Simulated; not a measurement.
Consider Hf2CO2 (MXene monolayer).

The cell holds 5 atoms: 1 C, 2 Hf and 2 O. Its edges and angles: a = 3.230 Å, b = 3.230 Å, c = 32.400 Å, α = 90.0°, β = 90.0°, γ = 120.0°. Vacuum lies along c.

```xyz
5
Lattice="3.2304 0.0000 0.0000 -1.6152 2.7976 0.0000 0.0000 0.0000 32.4000" Properties=species:S:1:pos:R:3
C     0.0000    0.0000   16.2000
Hf    0.0000    1.8651   17.5666
Hf    1.6152    0.9325   14.8334
O     1.6152    0.9325   18.4992
O     0.0000    1.8651   13.9008
```

The structure was relaxed with PBEsol-D3(BJ). The runs that relaxed it are not among those shown. Spin-orbit coupling is left out unless a run names it. PAW set soft_2, made with PBE.

Gaps computed with an electronic-structure code without a self-energy: PBEsol 0.89 eV, PBEsol+SOC 0.85 eV and HSE06 1.72 eV.

Q: Estimate the G0W0@PBEsol gap with 6×6×1 mesh, 271 empty bands, screening to 55 eV, default PAW files.

About 1.76 eV: on its mesh the run moves the gap from 0.89 eV by +0.87 eV. Among the scalar-relativistic levels given, HSE06 is nearest (−0.04 eV). Spin-orbit coupling is not in that value; its −0.04 eV at the PBEsol level would bring it to about 1.72 eV. Bands and cutoff are finite, so the gap is not at the basis limit. The miss can reach some tenths of an eV and take either sign; the mesh is an error of its own. The mesh in the plane is coarse for a sheet; gap and any exciton binding can still move on denser ones. The many-body steps are scalar-relativistic: spin-orbit coupling is not in them.

Wall times in the study that this comes from, which may hold more runs than are used here (cutoff 420 eV), all on 4 threads of Arm Neoverse V1, shared host:

| run | level | formula | atoms | k-mesh | empty bands | screening cutoff | frequencies | runs | wall time |
| --- | --- | --- | --- | --- | --- | --- | --- | --- | --- |
| cell relaxation | PBEsol-D3(BJ) | MoS2; Hf2CO2; Hf2MoCS2O2 | 3 to 8 | 9×9×1 | – | – | – | 3 | 7.8 s to 1.8 min each |
| SCF and bands | PBEsol | MoS2; Hf2CO2; Hf2MoCS2O2 | 3 to 8 | 6×6×1 to 9×9×1 | – | – | – | 3 | 4.4 to 22 s each |
| G0W0 | PBEsol | MoS2; Hf2CO2; Hf2MoCS2O2 | 3 to 8 | 3×3×1 to 6×6×1 | 92 to 563 | 30 eV to 100 eV | contour deformation | 7 | 15 s to 5.9 min each |
| SCF and bands | HSE06 | MoS2; Hf2CO2; Hf2MoCS2O2 | 3 to 8 | 6×6×1 | – | – | – | 3 | 34 s to 2.9 min each |
| SCF and bands | PBEsol, spin-orbit | MoS2; Hf2CO2; Hf2MoCS2O2 | 3 to 8 | 6×6×1 to 9×9×1 | – | – | – | 3 | 16 s to 2.5 min each |
| SCF | PBEsol | Hf2MoCS2O2 | 8 | 12×12×1 | – | – | – | 1 | 19 s |

[Paths, hosts, dates, memory and timing lines, banners, echoed tables and standing remarks are left out of the program output.]

[Logs are printed without paths, hosts, clocks, repeated set-up lines and the standing remarks that a program may print on its own settings, such as how far it seeks lower states.]

[Runs of the session that timed out or met a known fault of the program may be left out.]

[Cells called generated may have been cut or substituted from an entry of the Crystallography Open Database or the Materials Project.]

[Hosts, paths, dates, database ids (printed as entryN), source tags and the programs' standing remarks are cut or masked in the printed files.]
